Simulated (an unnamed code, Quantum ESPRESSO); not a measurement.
## HfO2 (001), fluorite: biaxial strain and the free axis

A thin film takes the in-plane lattice of its substrate and is free along the normal. How do the free axis and the stress follow the misfit? The strained cell has c along the film normal; unstrained it is a = 3.5562 Å, b = 3.5562 Å, c = 5.0292 Å, α = 90.00°, β = 90.00°, γ = 90.00°, with 6 atoms. The symmetry of the cell is held, so distortions that would lower it, which this phase may prefer, aren't tested.

Calculated with Quantum ESPRESSO 7.5, PBEsol, GBRV 1.5 ultrasoft potentials, cutoff 680 eV, Fermi–Dirac smearing 0.02 eV, k-mesh 8×8×6, no spin polarisation, no spin-orbit coupling.

Relaxed positions at 0 %:

```csv
atom,x,y,z
Hf,0.0000,0.0000,0.0000
Hf,0.5000,0.5000,0.5000
O,0.5000,0.0000,0.2500
O,0.5000,0.0000,0.7500
O,0.0000,0.5000,0.7500
O,0.0000,0.5000,0.2500
```

| ε∥ (%) | a (Å) | c (Å) | ε⊥ (%) | σ (GPa, tension positive) |
| --- | --- | --- | --- | --- |
| −3 | 3.4495 | 5.0918 | 1.245 | −21.99 |
| −2 | 3.4851 | 5.0696 | 0.803 | −14.16 |
| 0 | 3.5562 | 5.0292 | 0.000 | 0.00 |
| 1 | 3.5918 | 5.0110 | −0.362 | 6.39 |
| 2 | 3.6273 | 4.9940 | −0.699 | 12.32 |
| 3 | 3.6629 | 4.9785 | −1.009 | 17.83 |

**Question.** A film of this kind shows the reflection with d = c/4 at 2θ = 75.223° (Cu Kα1, λ = 1.5406 Å). What are its in-plane strain and stress?

Least squares with y = y0 + y1 ε + y2 ε² (ε in %) gives ε⊥ = 0.000 + (−0.3756) ε + (0.0131) ε² and σ = 0.00 + (6.631) ε + (−0.231) ε² GPa. The linear terms put the ratio of free to applied strain at −0.376 and the biaxial modulus at 663 GPa.

Bragg's law gives c = 4λ/(2 sin θ) = 5.0486 Å, so ε⊥ = 0.386 %. Solving the quadratic for the root near zero gives ε∥ = −0.99 % and σ = −6.82 GPa. The run was made at −1 % and its stress is −6.84 GPa.

For a cubic crystal strained in (001), ε⊥/ε∥ = −R with R = 2C12/C11, the modulus is C11 + C12 − 2C12²/C11 = C11(1 + R/2 − R²/2), so C11 = 594 GPa and C12 = 111 GPa.

The negative ε² term means that the crystal stiffens in compression and softens in tension.

The same fit over all rows at other levels or in other programs gives the strain ratio = −0.378 with PBEsol (unnamed code) and −0.364 with PBEsol (Quantum ESPRESSO, PseudoDojo).

Measured cost of this study's runs, whether or not they are used above (PBEsol, HfO2), on shared hosts:

| program | run | atoms | k-mesh | cutoff | hardware | runs | wall time |
| --- | --- | --- | --- | --- | --- | --- | --- |
| unnamed code | cell relaxation | 3 | 9×9×9 | 600 eV | 4 threads of Arm Neoverse V1 | 1 | 3.3 s |
| unnamed code | cell relaxation and bands | 6 | 8×8×6 | 600 eV | 4 threads of Arm Neoverse V1 | 7 | 18 to 33 s each |

[Logs are printed without paths, hosts, clocks, repeated set-up lines and the standing remarks that a program may print on its own settings, such as how far it seeks lower states.]
